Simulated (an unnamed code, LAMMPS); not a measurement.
# What went wrong? Al2O3 with crystalline order left by the classical run (155 atoms)

Program: the unnamed code. The cell: 62 Al and 93 O.

Input file input.yaml:

```yaml
crystal:
  lattice:
    - [11.3402, 0.0, 0.0]
    - [0.0, 11.3402, 0.0]
    - [0.0, 0.0, 11.3402]
  atoms:
    - { symbol: Al, position: [0.2753, 0.71622, 0.25129] }
    - { symbol: Al, position: [0.59084, 0.65857, 0.3361] }
    - { symbol: Al, position: [0.83381, 0.1439, 0.60397] }
    - { symbol: Al, position: [0.01082, 0.78214, 0.51867] }
    - { symbol: Al, position: [0.54992, 0.50673, 0.56435] }
    - { symbol: Al, position: [0.39747, 0.45847, 0.15159] }
    - { symbol: Al, position: [0.77221, 0.27565, 0.90916] }
    - { symbol: Al, position: [0.1022, 0.07657, 0.11857] }
    - { symbol: Al, position: [0.47082, 0.11201, 0.87087] }
    - { symbol: Al, position: [0.95528, 0.38836, 0.77289] }
    - { symbol: Al, position: [0.98461, 0.66903, 0.79339] }
    - { symbol: Al, position: [0.80855, 0.65011, 0.61917] }
    - { symbol: Al, position: [0.59123, 0.59283, 0.01342] }
    - { symbol: Al, position: [0.33264, 0.524, 0.45879] }
    - { symbol: Al, position: [0.6608, 0.51443, 0.772] }
    - { symbol: Al, position: [0.18224, 0.97316, 0.36015] }
    - { symbol: Al, position: [0.9126, 0.06641, 0.33135] }
    - { symbol: Al, position: [0.81311, 0.40842, 0.59043] }
    [... 131 atom lines left out ...]
    - { symbol: O, position: [0.53892, 0.13115, 0.19949] }
    - { symbol: O, position: [0.32764, 0.59573, 0.12805] }
    - { symbol: O, position: [0.12278, 0.38428, 0.24378] }
    - { symbol: O, position: [0.32914, 0.07668, 0.10144] }
    - { symbol: O, position: [0.99409, 0.15009, 0.5831] }
    - { symbol: O, position: [0.67373, 0.62195, 0.87958] }
kpoints:
  mp_grid: { grid: [1, 1, 1] }
hamiltonian:
  xc: pbe
scf:
  occupations: { method: fermi_dirac, width: 0.025 }
  eigensolver:
    kind:
      support_functions: { accuracy: low, density_matrix: { truncated: {} } }
  max_iter: 60
output:
  forces: true
  eigenvalues: true
  populations: true
```

Launch:

```console
dft run input.yaml --threads 4 --pin off --max-ram 8192MiB --backend cpu --events-out ev --progress --plain --runs-dir out
```

Log:

```text
Error: 2 input errors — fix all and re-run
  1. scf.eigensolver.kind.support_functions.density_matrix.truncated with output.eigenvalues: true / output.band_residual_tolerance — output.eigenvalues: true solves for levels over bands that are not computed with a truncated density matrix; leave output.eigenvalues out, or use density_matrix: full
  2. scf.eigensolver.kind.support_functions.density_matrix.truncated with output.populations / output.dos.projected / output.hubbard — populations and occupation matrices are of bands that are not computed with a truncated density matrix; use density_matrix: full
```

Elapsed: 0.04 s, on 4 threads of Intel Xeon Platinum 8375C at 2.90GHz (Ice Lake), shared host; peak memory 0.075 GiB.

Q: Name the fault and the fix.

Levels asked of a truncated density matrix: support_functions.accuracy = "low" and support_functions.density_matrix.truncated = {}.

The fix is to ask for no levels or populations, or keep the full density matrix.

The program refused it before any cycle.

[Logs are printed without paths, hosts, clocks, repeated set-up lines and the standing remarks that a program may print on its own settings, such as how far it seeks lower states.]

[Hosts, paths, dates, database ids (printed as entryN), source tags and the programs' standing remarks are cut or masked in the printed files.]
